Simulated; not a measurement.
# Calculated records

**Simulated STM of Au(533)**

The cell holds 11 atoms: 11 Au. Cell: a = 2.885 Å, b = 9.568 Å, c = 23.222 Å, α = 90.0°, β = 90.0°, γ = 98.7°. Vacuum lies along c.

```xyz
11
Lattice="2.8850 0.0000 0.0000 -1.4425 9.4591 0.0000 0.0000 0.0000 23.2219" Properties=species:S:1:pos:R:3
Au    0.0000    2.1998    8.5000
Au    0.0000    9.2391    9.1222
Au    1.4425    6.8193    9.7444
Au    0.0023    4.4521   10.1166
Au    1.4444    2.1476   11.0872
Au    1.4437    9.0433   11.7129
Au    0.0018    6.4487   12.2569
Au    1.4435    4.1631   13.2934
Au    0.0037    1.7958   13.6798
Au    0.0038    8.9535   14.3482
Au    1.4463    6.5842   14.7412
```

```
method                                                               : plane-wave DFT, PBE, built-in PAW; Tersoff-Hamann images (and 4 further levels or steps)
program                                                              : unnamed code
settings of one run                                                  : cutoff 420 eV, 22×8×1 k-mesh, Fermi-Dirac occupations, smearing width 0.05 eV, surface Au(533), biases (-0.05, -0.4, -1.2, 0.05, 0.4, 1.2) V, heights (3, 5) Å, PAW set soft 2
cost                                                                 : 6 runs, 27 min in all on 4 threads of Arm Neoverse V2, shared host (the runs of this entry)
notes                                                                : The program’s warnings: xc potential rough in thin density. Windows of 0.1 eV or less hold few states of the mesh, so their images are sensitive to sampling. The in-plane cell was held at the value typed in, not relaxed. Spin-orbit coupling is left out, which matters for the bands of elements this heavy.
work function                                                        : 5.20 eV
filled states, sample bias -0.05 V, setpoint the mean density at 3 Å : corrugation 1.4 Å, highest over Au
filled states, sample bias -0.05 V, setpoint the mean density at 5 Å : corrugation 1.3 Å, highest over Au
filled states, sample bias -0.4 V, setpoint the mean density at 3 Å  : corrugation 1.4 Å, highest over Au
filled states, sample bias -0.4 V, setpoint the mean density at 5 Å  : corrugation 1.2 Å, highest over Au
filled states, sample bias -1.2 V, setpoint the mean density at 3 Å  : corrugation 1.2 Å, highest over Au
filled states, sample bias -1.2 V, setpoint the mean density at 5 Å  : corrugation 0.95 Å, highest over Au
empty states, sample bias +0.05 V, setpoint the mean density at 3 Å  : corrugation 1.3 Å, highest over Au
empty states, sample bias +0.05 V, setpoint the mean density at 5 Å  : corrugation 1.2 Å, highest over Au
empty states, sample bias +0.4 V, setpoint the mean density at 3 Å   : corrugation 1.3 Å, highest over Au
empty states, sample bias +0.4 V, setpoint the mean density at 5 Å   : corrugation 1.1 Å, highest over Au
empty states, sample bias +1.2 V, setpoint the mean density at 3 Å   : corrugation 1.3 Å, highest over Au
empty states, sample bias +1.2 V, setpoint the mean density at 5 Å   : corrugation 0.98 Å, highest over Au
```

The bright spots lie over Au in the filled states and over Au in the empty states, with corrugations from 0.95 to 1.4 Å. Between 3 and 5 Å the density falls as exp(−2κz) with κ from 1.15 to 1.26 Å⁻¹, so the current drops by a factor of 9.9 to 12 per ångström.

[Logs are printed without paths, hosts, clocks, repeated set-up lines and the standing remarks that a program may print on its own settings, such as how far it seeks lower states.]

[Hosts, paths, dates, database ids (printed as entryN), source tags and the programs' standing remarks are cut or masked in the printed files.]
